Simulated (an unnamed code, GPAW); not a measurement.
# A 10-layer slab of Au(111): simulated STM images

What would a tunnelling microscope show on a 10-layer slab of Au(111)?

Main program and level: GPAW 26.7.0 and the unnamed code; unnamed-code plane waves; slab in vacuum with a dipole correction, relaxation, in the first sound run; inputs show where later runs differ.

## (1) Set-up

The cell holds 10 atoms: 10 Au. Cell: a = 2.885 Å, b = 2.885 Å, c = 35.200 Å, α = 90.0°, β = 90.0°, γ = 60.0°. Vacuum lies along c.

## (2) Relaxation

Forces are removed first; all later runs use this geometry. The lowest 5 atoms are held at bulk positions and keep their forces.

input.yaml

```yaml
crystal:
  lattice:
    - [2.8849956672, 0.0, 0.0]
    - [1.4424978336, 2.4984795376, 0.0]
    - [0.0, 0.0, 35.2003018846]
  atoms:
    - { symbol: Au, position: [0.0, 0.0, 0.1988619309] }
    - { symbol: Au, position: [0.3333333333, 0.3333333333, 0.2657815018] }
    - { symbol: Au, position: [0.6666666667, 0.6666666667, 0.3327010727] }
    - { symbol: Au, position: [0.0, 0.0, 0.3996206436] }
    - { symbol: Au, position: [0.3333333333, 0.3333333333, 0.4665402145] }
    - { symbol: Au, position: [0.6666666667, 0.6666666667, 0.5334597855] }
    - { symbol: Au, position: [0.0, 0.0, 0.6003793564] }
    - { symbol: Au, position: [0.3333333333, 0.3333333333, 0.6672989273] }
    - { symbol: Au, position: [0.6666666667, 0.6666666667, 0.7342184982] }
    - { symbol: Au, position: [0.0, 0.0, 0.8011380691] }
kpoints:
  mp_grid: { grid: [13, 13, 1] }
hamiltonian:
  xc: pbe
scf:
  occupations: { method: fermi_dirac, width: 0.1 }
efield:
  axis: 3
  dipole_correction: true
  ramp_width: 0.05
relax:
  f_tol: 0.02
  max_steps: 60
  constraints: [{ sites: [0, 1, 2, 3, 4] }]
output:
  write_potential: true
  write_density: true
  volumetric_format: npy
```

Started as:

```console
dft run input.yaml --threads 2 --pin off --max-ram 4096MiB --backend cpu --events-out ev --progress --plain --runs-dir out
```

Numbers of over 12 decimals in the logs are rounded to 6 here.

The program printed:

```text
Engine: dft, x86_64-unknown-linux-gnu
Pseudopotentials: kind: paw
Pseudopotential: Au, paw, valence charge 19, recommended cutoff 420 eV (normal), Au.paw
Functional definition: PBE
  parameter kappa = 0.804
  parameter beta = 0.066725
  exchange = pbe_x(kappa = kappa, mu = beta*pi^2/3)
  correlation = pbe_c(beta = beta)
Crystal: 10 atoms, lattice volume = 253.727 Å³
Basis set: ecut = 420 eV, 4941 PW (Γ), exchange–correlation on 40×40×480 points (8 copies of the dense FFT grid, shifted against one another)
Bands: 114, of which v1, the nominal top of the filled ones, is band 95 counted from 1 (94 counted from 0)
Symmetry: 6 space group operations
k-points: 21 of 169 (time reversal used)
Non-local potential: Au, projectors of the file, l = 0: 3, l = 1: 2, l = 2: 2, l = 3: 1
PAW form: soft (Blöchl's): semilocal exchange-correlation on the pseudo side does not see the compensation charge
PAW one-centre angular grid: Au, 590 points (default); XC on 64 Gauss nodes
Initial density: superposition of atomic densities (neutral atoms: chi_scale 0, normalization atom), corrected by the library's trained network
Initial wavefunctions: pseudopotential atomic-orbital guess
Functional: x = pbe(κ = 0.804, μ = 0.219515), c = pbe(β = 0.066725)
SCF iter   1: F=—  HF=-131492.570565 eV  |F-HF|=—  |Δ(HF+E_count)|=         —  Δρ=4.27e-3  dr2=3.07e0  ethr=1.77e-3  p=0.000 e·Å  D=6.07e-13 V/Å  ΔV_dip=-0.00 eV  dr2_dipole=1.98e-7  V_vac-E_F(+/−)=4.51/4.51 eV  ⟨swp⟩=6.3  Hψ=9182  notcnv=0  defer=103
efield: sawtooth ramp at fractional position 0.9750 (placed from the atoms, in the widest stretch of the axis that holds none; the zero of the levels goes with the place), width 0.0500; the density the first Hamiltonian is built on has a dipole p = 0.000 e·Å; the dipole correction subtracts the counter field D = 6.07e-13 V/Å, which shifts the + side's vacuum level by -0.00 eV against the − side's; the planar-averaged density in the ramp window peaks in size at 9.8e-5 e/Å³
preconditioner: auto → LDOS  [metal: Δε(μ)=0.066 eV  Ē_g=9.904 eV  σ=0.100 eV  W_gap=0.16  n_scr=70 (ndim 8)  ℏωp=24.4 eV  f_vac=0.311  D(μ)=2.28/eV (n_scr^D=14)  β→1.0]
SCF iter   2: F=—  HF=-131492.511765 eV  |F-HF|=—  |Δ(HF+E_count)|=   5.88e-2  Δρ=2.13e-3  dr2=2.06e-1  ethr=1.62e-3  p=-0.000 e·Å  D=-6.64e-6 V/Å  ΔV_dip=0.00 eV  dr2_dipole=1.08e-7  V_vac-E_F(+/−)=5.25/5.25 eV  ⟨swp⟩=1.5  Hψ=2826  notcnv=0  defer=127
SCF iter   3: F=—  HF=-131492.502587 eV  |F-HF|=—  |Δ(HF+E_count)|=   9.18e-3  Δρ=3.77e-4  dr2=1.94e-3  ethr=1.08e-4  p=-0.000 e·Å  D=-6.90e-7 V/Å  ΔV_dip=0.00 eV  dr2_dipole=1.02e-8  V_vac-E_F(+/−)=5.10/5.10 eV  ⟨swp⟩=1.7  Hψ=2431  notcnv=0  defer=134
SCF iter   4: F=—  HF=-131492.503474 eV  |F-HF|=—  |Δ(HF+E_count)|=   8.87e-4  Δρ=1.90e-4  dr2=3.55e-4  ethr=1.02e-6  p=-0.000 e·Å  D=-6.88e-7 V/Å  ΔV_dip=0.00 eV  dr2_dipole=1.78e-10  V_vac-E_F(+/−)=5.12/5.12 eV  ⟨swp⟩=3.3  Hψ=5148  notcnv=0  defer=133
SCF iter   5: F=—  HF=-131492.503440 eV  |F-HF|=—  |Δ(HF+E_count)|=   3.34e-5  Δρ=5.85e-5  dr2=2.44e-5  ethr=1.87e-7  p=-0.000 e·Å  D=-4.03e-7 V/Å  ΔV_dip=0.00 eV  dr2_dipole=7.78e-11  V_vac-E_F(+/−)=5.13/5.13 eV  ⟨swp⟩=2.1  Hψ=3408  notcnv=0  defer=132
SCF iter   6: F=-131492.503433 eV  HF=-131492.503437 eV  |F-HF|=4.53e-6  |Δ(HF+E_count)|=   3.01e-6  Δρ=2.81e-5  dr2=5.80e-6  ethr=5.26e-9  p=-0.000 e·Å  D=-2.65e-7 V/Å  ΔV_dip=0.00 eV  dr2_dipole=4.01e-12  V_vac-E_F(+/−)=5.13/5.13 eV  ⟨swp⟩=13.1  Hψ=23576  notcnv=0
SCF 1 converged in 6 iterations: F = -131492.503433 eV  dr2 = 5.80e-6
  greatest PAW one-centre occupation: 1.000 electrons in one spin orbital (limit 2), on the Au atom at site 4 (counted from 0), in its partial waves of l = 0
relax step   1: F+E_penalty+E_count = -131492.50343275 eV  Δ(F+E_penalty+E_count) = +0.000e0 eV  max|allowed force component| = 4.548e-1 eV/Å  Δτ_max = 0.0000 Å  (6 SCF iters, dr2 threshold 1.00e-5 eV, accepted)
Initial density: handed on by an earlier stage of this run
Initial wavefunctions: those handed on with the density
iter 1 solved again at ethr=5.23e-5 eV; its pass at ethr=3.10e-3 eV (dr2=9.93e-2 eV) is discarded
SCF iter   1: F=—  HF=-131492.572709 eV  |F-HF|=—  |Δ(HF+E_count)|=         —  Δρ=4.76e-3  dr2=1.22e-1  ethr=5.23e-5  p=0.000 e·Å  D=4.60e-6 V/Å  ΔV_dip=-0.00 eV  dr2_dipole=5.37e-2  V_vac-E_F(+/−)=5.15/5.15 eV  ⟨swp⟩=2.2  Hψ=9305  notcnv=0  defer=158
efield: sawtooth ramp at fractional position 0.9750 (handed on by an earlier solve), width 0.0500; the density the first Hamiltonian is built on has a dipole p = 0.000 e·Å; the dipole correction subtracts the counter field D = 4.60e-6 V/Å, which shifts the + side's vacuum level by -0.00 eV against the − side's; the planar-averaged density in the ramp window peaks in size at 1.4e-5 e/Å³
eigensolver tolerance schedule calibrated: the retry pair's looser diagonalisation under-reported the residual by θ = 0.19 (0.11/decade); ethr = c·dr2/N_el runs at the constant in force after the calibration composes with the one it found (an armed cap, an earlier calibration), c = 9.0e-2
preconditioner: auto → LDOS  [metal: Δε(μ)=0.032 eV  Ē_g=9.933 eV  σ=0.100 eV  W_gap=0.08  n_scr=70 (ndim 8)  ℏωp=24.4 eV  f_vac=0.306  D(μ)=2.82/eV (n_scr^D=14)  β→1.0]
SCF iter   2: F=—  HF=-131492.574872 eV  |F-HF|=—  |Δ(HF+E_count)|=   2.16e-3  Δρ=3.44e-3  dr2=9.21e-2  ethr=5.23e-5  p=0.004 e·Å  D=2.56e-3 V/Å  ΔV_dip=-0.09 eV  dr2_dipole=1.70e-2  V_vac-E_F(+/−)=5.04/5.13 eV  ⟨swp⟩=2.5  Hψ=3798  notcnv=0  defer=158
SCF iter   3: F=—  HF=-131492.556976 eV  |F-HF|=—  |Δ(HF+E_count)|=   1.79e-2  Δρ=8.43e-4  dr2=5.52e-3  ethr=4.34e-5  p=-0.003 e·Å  D=-2.05e-3 V/Å  ΔV_dip=0.07 eV  dr2_dipole=1.97e-3  V_vac-E_F(+/−)=5.21/5.13 eV  ⟨swp⟩=2.2  Hψ=3676  notcnv=0  defer=158
SCF iter   4: F=—  HF=-131492.556567 eV  |F-HF|=—  |Δ(HF+E_count)|=   4.09e-4  Δρ=2.74e-4  dr2=5.04e-4  ethr=2.60e-6  p=-0.002 e·Å  D=-1.77e-3 V/Å  ΔV_dip=0.06 eV  dr2_dipole=1.26e-4  V_vac-E_F(+/−)=5.19/5.13 eV  ⟨swp⟩=2.7  Hψ=3847  notcnv=0  defer=159
SCF iter   5: F=—  HF=-131492.556455 eV  |F-HF|=—  |Δ(HF+E_count)|=   1.12e-4  Δρ=5.32e-5  dr2=1.29e-5  ethr=2.38e-7  p=-0.003 e·Å  D=-2.06e-3 V/Å  ΔV_dip=0.07 eV  dr2_dipole=5.97e-6  V_vac-E_F(+/−)=5.20/5.13 eV  ⟨swp⟩=2.8  Hψ=4126  notcnv=0  defer=159
SCF iter   6: F=-131492.556456 eV  HF=-131492.556456 eV  |F-HF|=1.62e-7  |Δ(HF+E_count)|=   4.11e-7  Δρ=2.28e-5  dr2=1.02e-6  ethr=6.06e-9  p=-0.003 e·Å  D=-2.11e-3 V/Å  ΔV_dip=0.07 eV  dr2_dipole=3.63e-7  V_vac-E_F(+/−)=5.20/5.13 eV  ⟨swp⟩=12.9  Hψ=20384  notcnv=0
SCF 2 converged in 6 iterations: F = -131492.556456 eV  dr2 = 1.02e-6
[...]
SCF iter   6: F=—  HF=-131492.601308 eV  |F-HF|=—  |Δ(HF+E_count)|=   5.91e-6  Δρ=2.60e-5  dr2=3.07e-6  ethr=3.51e-8  p=-0.003 e·Å  D=-2.31e-3 V/Å  ΔV_dip=0.08 eV  dr2_dipole=1.45e-6  V_vac-E_F(+/−)=5.21/5.13 eV  ⟨swp⟩=2.1  Hψ=3548  notcnv=0  defer=151
SCF iter   7: F=-131492.601308 eV  HF=-131492.601308 eV  |F-HF|=2.86e-8  |Δ(HF+E_count)|=   5.11e-8  Δρ=1.08e-5  dr2=2.72e-7  ethr=1.36e-9  p=-0.003 e·Å  D=-2.33e-3 V/Å  ΔV_dip=0.08 eV  dr2_dipole=7.62e-9  V_vac-E_F(+/−)=5.21/5.13 eV  ⟨swp⟩=12.1  Hψ=19308  notcnv=0
SCF 3 converged in 7 iterations: F = -131492.601308 eV  dr2 = 2.72e-7
  greatest PAW one-centre occupation: 1.000 electrons in one spin orbital (limit 2), on the Au atom at site 5 (counted from 0), in its partial waves of l = 0
relax step   3: F+E_penalty+E_count = -131492.60130838 eV  Δ(F+E_penalty+E_count) = -4.485e-2 eV  max|allowed force component| = 4.384e-2 eV/Å  Δτ_max = 0.1914 Å  (7 SCF iters, dr2 threshold 2.58e-6 eV, accepted)
SCF iter   1: F=—  HF=-131492.637277 eV  |F-HF|=—  |Δ(HF+E_count)|=         —  Δρ=6.09e-3  dr2=1.39e-1  ethr=7.89e-4  p=-0.003 e·Å  D=-2.32e-3 V/Å  ΔV_dip=0.08 eV  dr2_dipole=6.56e-3  V_vac-E_F(+/−)=5.23/5.15 eV  ⟨swp⟩=6.4  Hψ=6730  notcnv=0  defer=159
efield: sawtooth ramp at fractional position 0.9750 (handed on by an earlier solve), width 0.0500; the density the first Hamiltonian is built on has a dipole p = -0.003 e·Å; the dipole correction subtracts the counter field D = -2.32e-3 V/Å, which shifts the + side's vacuum level by +0.08 eV against the − side's; the planar-averaged density in the ramp window peaks in size at 7.2e-6 e/Å³
preconditioner: auto → LDOS  [metal: Δε(μ)=0.017 eV  Ē_g=9.823 eV  σ=0.100 eV  W_gap=0.04  n_scr=70 (ndim 8)  ℏωp=24.4 eV  f_vac=0.297  D(μ)=3.06/eV (n_scr^D=16)  β→1.0]
SCF iter   2: F=—  HF=-131492.633505 eV  |F-HF|=—  |Δ(HF+E_count)|=   3.77e-3  Δρ=4.16e-3  dr2=9.88e-2  ethr=7.33e-5  p=0.002 e·Å  D=1.11e-3 V/Å  ΔV_dip=-0.04 eV  dr2_dipole=3.44e-2  V_vac-E_F(+/−)=5.10/5.14 eV  ⟨swp⟩=2.6  Hψ=4636  notcnv=0  defer=154
SCF iter   3: F=—  HF=-131492.612217 eV  |F-HF|=—  |Δ(HF+E_count)|=   2.13e-2  Δρ=6.56e-4  dr2=2.36e-3  ethr=5.20e-5  p=-0.004 e·Å  D=-2.60e-3 V/Å  ΔV_dip=0.09 eV  dr2_dipole=9.34e-4  V_vac-E_F(+/−)=5.23/5.14 eV  ⟨swp⟩=2.0  Hψ=3614  notcnv=0  defer=154
SCF iter   4: F=—  HF=-131492.611960 eV  |F-HF|=—  |Δ(HF+E_count)|=   2.57e-4  Δρ=3.56e-4  dr2=7.91e-4  ethr=1.24e-6  p=-0.003 e·Å  D=-2.16e-3 V/Å  ΔV_dip=0.08 eV  dr2_dipole=3.05e-4  V_vac-E_F(+/−)=5.21/5.13 eV  ⟨swp⟩=3.0  Hψ=4349  notcnv=0  defer=154
SCF iter   5: F=—  HF=-131492.611816 eV  |F-HF|=—  |Δ(HF+E_count)|=   1.44e-4  Δρ=6.47e-5  dr2=4.15e-5  ethr=4.16e-7  p=-0.004 e·Å  D=-2.67e-3 V/Å  ΔV_dip=0.09 eV  dr2_dipole=2.11e-5  V_vac-E_F(+/−)=5.23/5.13 eV  ⟨swp⟩=2.0  Hψ=3537  notcnv=0  defer=154
SCF iter   6: F=—  HF=-131492.612004 eV  |F-HF|=—  |Δ(HF+E_count)|=   1.88e-4  Δρ=2.35e-5  dr2=2.43e-6  ethr=2.19e-8  p=-0.004 e·Å  D=-2.69e-3 V/Å  ΔV_dip=0.09 eV  dr2_dipole=9.86e-7  V_vac-E_F(+/−)=5.23/5.13 eV  ⟨swp⟩=2.2  Hψ=3758  notcnv=0  defer=152
SCF iter   7: F=—  HF=-131492.612004 eV  |F-HF|=—  |Δ(HF+E_count)|=   5.54e-8  Δρ=8.89e-6  dr2=2.04e-7  ethr=1.28e-9  p=-0.004 e·Å  D=-2.70e-3 V/Å  ΔV_dip=0.10 eV  dr2_dipole=8.26e-8  V_vac-E_F(+/−)=5.23/5.13 eV  ⟨swp⟩=2.9  Hψ=4088  notcnv=0  defer=152
SCF iter   8: F=-131492.612004 eV  HF=-131492.612004 eV  |F-HF|=4.25e-9  |Δ(HF+E_count)|=   1.44e-7  Δρ=2.77e-6  dr2=2.13e-8  ethr=5.26e-11  p=-0.004 e·Å  D=-2.70e-3 V/Å  ΔV_dip=0.10 eV  dr2_dipole=2.34e-13  V_vac-E_F(+/−)=5.23/5.13 eV  ⟨swp⟩=11.1  Hψ=17521  notcnv=0
SCF 4 converged in 8 iterations: F = -131492.612004 eV  dr2 = 2.13e-8
relax step   4: F+E_penalty+E_count = -131492.61200421 eV  Δ(F+E_penalty+E_count) = -1.070e-2 eV  max|allowed force component| = 8.075e-3 eV/Å  Δτ_max = 0.1542 Å  (8 SCF iters, accepted)
NSCF: frozen V_eff on 21 k-points
the band table was solved once a step of the walk had ended and its energy, with any forces and stress, was formed, with the checks that follow a solve (12204 applications of the Hamiltonian). They found nothing against the state; the energy, forces and stress were not computed again (output.eigenvalues in the input reference)
WARN: The output density's exchange-correlation potential varies sharply where the density is thin. Do not read a vacuum level from v_tot or v_xc, or from such a field of the output density. On a cell that repeats whose density bears no net charge and no dipole along the vacuum's axis use v_es (v_loc + v_h of the components); under efield.dipole_correction with no amplitude use v_es + v_field, which holds any externa [...]
SCF converged after 8 iterations
Free energy (F): -131492.612004 eV
Harris-Foulkes:  -131492.612004 eV  (|F-HF|=4.25e-9)
Internal energy: -131492.515927 eV  (E = F + TS)
E sigma→0 (E₀):  -131492.563966 eV
Entropy (-TS):   -0.096077 eV (-9.608 meV/atom)
Fermi energy:    12.133383 eV
Dipole field:    D = -0.002705 V/Å  (p = -0.003793 e·Å, saw-weighted, corrected)
Work function:   Φ+ = 5.2282 eV   Φ− = 5.1331 eV
Levels:          The Fermi level and band energies are counted from a zero that moves with the ramp; work functions are not
--- Per-component energies (eV) ---
  E_band       = -3654.699408
  E_kinetic    = 6046.347277
  E_local      = -283269.910753  (includes V_loc(G=0)·N_el)
  E_nonlocal   = 743.221125
  E_hartree    = 139595.928915
  E_xc         = -2278.289911
  E_vxc        = -2749.784062  (∫ρ·V_xc dr)
  E_paw        = -97067.776147  (= ΣΔE_a)
  E_vpaw       = -3616.528902  (= ΣTr[D̂ρ^β])
  E_aug_tail   = 0.014540  (compensation charges beyond the density's cutoff)
  E_efield     = 0.000005  (sawtooth field / dipole correction)
  E_vefield    = 0.081000  (∫n·V_field dr)
  E_ewald      = 104737.949022
  E_smearing   = -0.096077  (= −TS)
  E_closure    = -0.000000  (closes the sum)
  Σ components = -131492.612004   (vs F -131492.612004, Δ=0.00e0)
--- Forces (eV/Å), atoms counted from 1 ---
  atom   1  Au     0.00000000    -0.00000000    -0.46375478
  atom   2  Au     0.00000000     0.00000000     0.07518751
  atom   3  Au     0.00000000    -0.00000000    -0.03370648
  atom   4  Au    -0.00000000     0.00000000    -0.00923656
  atom   5  Au     0.00000000     0.00000000     0.41972761
  atom   6  Au     0.00000000     0.00000000     0.00176222
  atom   7  Au     0.00000000     0.00000000    -0.00066415
  atom   8  Au    -0.00000000     0.00000000    -0.00245258
  atom   9  Au     0.00000000     0.00000000     0.00807534
  atom  10  Au    -0.00000000     0.00000000     0.00503352
  max |Σ_I F_I| component: 2.84e-5 eV/Å
--- Band table (eV; the first three rows and the last of 21) ---
  k-point 0: bands = [... 91 lower, 9.7312, 9.9238, 9.9238, 10.0944, 10.0944, 10.1337, 10.1337, 10.1698, ... 15 higher]
  k-point 1: bands = [... 91 lower, 9.7341, 9.7691, 9.9281, 9.9454, 10.1008, 10.1388, 10.3475, 11.0219, ... 15 higher]
  k-point 2: bands = [... 91 lower, 9.7365, 9.9083, 9.9355, 10.1143, 10.1536, 10.4093, 11.0555, 11.8925, ... 15 higher]
  k-point 20: bands = [... 91 lower, 14.1008, 14.4607, 14.9131, 15.2202, 15.2264, 15.3452, 15.4917, 15.6208, ... 15 higher]
--- Relaxed structure (4 steps of the walk, 4 accepted, 0 SCFs on fresh bases) ---
  F+E_penalty+E_count = -131492.61200421 eV   max|allowed force component| = 8.075e-3 eV/Å
  atoms:
    - { symbol: Au, position: [0.0, 0.0, 0.198862] }
    - { symbol: Au, position: [0.333333, 0.333333, 0.2657815018] }
    - { symbol: Au, position: [0.666667, 0.666667, 0.332701] }
    - { symbol: Au, position: [0.0, 0.0, 0.399621] }
    - { symbol: Au, position: [0.333333, 0.333333, 0.466540] }
    - { symbol: Au, position: [0.666667, 0.666667, 0.536514] }
    - { symbol: Au, position: [0, 0, 0.606479] }
    - { symbol: Au, position: [0.333333, 0.333333, 0.676236] }
    - { symbol: Au, position: [0.666667, 0.666667, 0.745667] }
    - { symbol: Au, position: [0, 0, 0.816362] }
```

The job ended after 2.4 min (2 threads of Intel Xeon Platinum 8259CL at 2.50GHz (Skylake/Cascade Lake), shared host; peak memory 1.1 GiB; 4.6 min of CPU time).

Step by step:

| step | energy less that of the first step (eV) | largest force component (eV/Å) |
| --- | --- | --- |
| 1 | 0.0000 | 0.4548 |
| 2 | -0.0530 | 0.2032 |
| 3 | -0.0979 | 0.0438 |
| 4 | -0.1086 | 0.0081 |

The run keeps the 6 symmetry operations that it works with, so distortions that break them were not tested.

The atoms that moved most (Å):

| atom | dx | dy | dz | length |
| --- | --- | --- | --- | --- |
| Au10 | 0.000 | 0.000 | 0.536 | 0.536 |
| Au9 | 0.000 | 0.000 | 0.403 | 0.403 |
| Au8 | 0.000 | 0.000 | 0.315 | 0.315 |
| Au7 | 0.000 | 0.000 | 0.215 | 0.215 |
| Au6 | 0.000 | 0.000 | 0.108 | 0.108 |

The relaxed structure:

```cif
data_structure
_symmetry_space_group_name_H-M 'P 1'
_symmetry_Int_Tables_number 1
_cell_length_a 2.8850
_cell_length_b 2.8850
_cell_length_c 35.2003
_cell_angle_alpha 90.000
_cell_angle_beta 90.000
_cell_angle_gamma 60.000
_cell_volume 253.73
loop_
_atom_site_label
_atom_site_type_symbol
_atom_site_fract_x
_atom_site_fract_y
_atom_site_fract_z
_atom_site_occupancy
Au1 Au 0.00000 0.00000 0.19886 1
Au2 Au 0.33333 0.33333 0.26578 1
Au3 Au 0.66667 0.66667 0.33270 1
Au4 Au 0.00000 0.00000 0.39962 1
Au5 Au 0.33333 0.33333 0.46654 1
Au6 Au 0.66667 0.66667 0.53651 1
Au7 Au 0.00000 0.00000 0.60648 1
Au8 Au 0.33333 0.33333 0.67624 1
Au9 Au 0.66667 0.66667 0.74567 1
Au10 Au 0.00000 0.00000 0.81636 1
```

Numbers from this step:

| Property | Result |
| --- | --- |
| free energy | -131492.6120 eV |
| smearing term TS | 0.09608 eV |
| symmetry operations | 6 |
| upper work function | 5.228 eV |
| lower work function | 5.133 eV |
| dipole along the normal | -0.003793 e·Å |
| dipole field | -0.002705 V/Å |
| vacuum level above | 17.36 eV |
| vacuum level below | 17.27 eV |

The electrostatic potential energy of an electron (with the applied field's), less the Fermi level, planar mean oscillates, so the rows of the table below give means over windows of 2.42 Å about each position, cut where the curve ends. Its maxima inside the range that stand out by 2 % of the span (Å: eV): 8.2: 0.357, 10.6: 0.229, 12.9: 0.210, 15.3: 0.252, 17.6: 0.956, 20.1: 1.04, 22.6: 1.01, 25.1: 0.929, 27.6: 1.28. Its minima: 7.0: -16.9, 9.4: -17.2, 11.7: -17.3, 14.1: -17.3, 16.4: -17.3, 18.9: -17.1, 21.4: -17.1, 23.8: -17.1, 26.3: -17.1, 28.7: -16.8.

Electrostatic potential energy of an electron (with the applied field's), less the Fermi level, planar mean against z; means over each step:

z (Å), electrostatic potential energy of an electron (with the applied field's), less the Fermi level, planar mean (eV) and a bar from the least value:
```
     1.21        5.1 ##############################
     3.63        5.1 ##############################
     6.05       -3.9 ###########
     8.47       -8.8 
    10.89       -8.9 
    13.31       -9.0 
    15.73       -8.8 
    18.15       -8.1 ##
    20.57       -8.0 ##
    22.99       -8.1 ##
    25.41       -8.1 ##
    27.83       -7.6 ###
    30.25        1.2 #####################
    32.67        5.2 ##############################
```

The valence density, planar mean oscillates, so the rows of the table below give means over windows of 2.35 Å about each position, cut where the curve ends. Its maxima inside the range that stand out by 2 % of the span (Å: e/Å³): 7.0: 2.35, 9.4: 2.35, 11.7: 2.36, 14.1: 2.36, 16.4: 2.36, 18.9: 2.35, 21.4: 2.33, 23.8: 2.34, 26.3: 2.36, 28.7: 2.35. Its minima: 8.2: 0.246, 10.6: 0.248, 12.9: 0.248, 15.3: 0.247, 17.6: 0.213, 20.1: 0.211, 22.6: 0.213, 25.1: 0.219, 27.4: 0.203.

The valence density, planar mean by z; means over each step:

| z (Å) | valence density, planar mean (e/Å³) |
| --- | --- |
| 1.18 | 0 |
| 3.53 | 6.9e-4 |
| 5.88 | 0.610 |
| 8.23 | 1.12 |
| 10.58 | 1.12 |
| 12.93 | 1.12 |
| 15.28 | 1.12 |
| 17.63 | 1.01 |
| 19.98 | 1.02 |
| 22.33 | 1.03 |
| 24.68 | 1.05 |
| 27.03 | 1.04 |
| 29.38 | 0.979 |
| 31.73 | 0.00270 |
| 34.08 | 4.5e-6 |

The relaxation lowered the energy of the cell by 0.109 eV.

[end of part 1 of 3]

[Logs are printed without paths, hosts, clocks, repeated set-up lines and the standing remarks that a program may print on its own settings, such as how far it seeks lower states.]

[Hosts, paths, dates, database ids (printed as entryN), source tags and the programs' standing remarks are cut or masked in the printed files.]
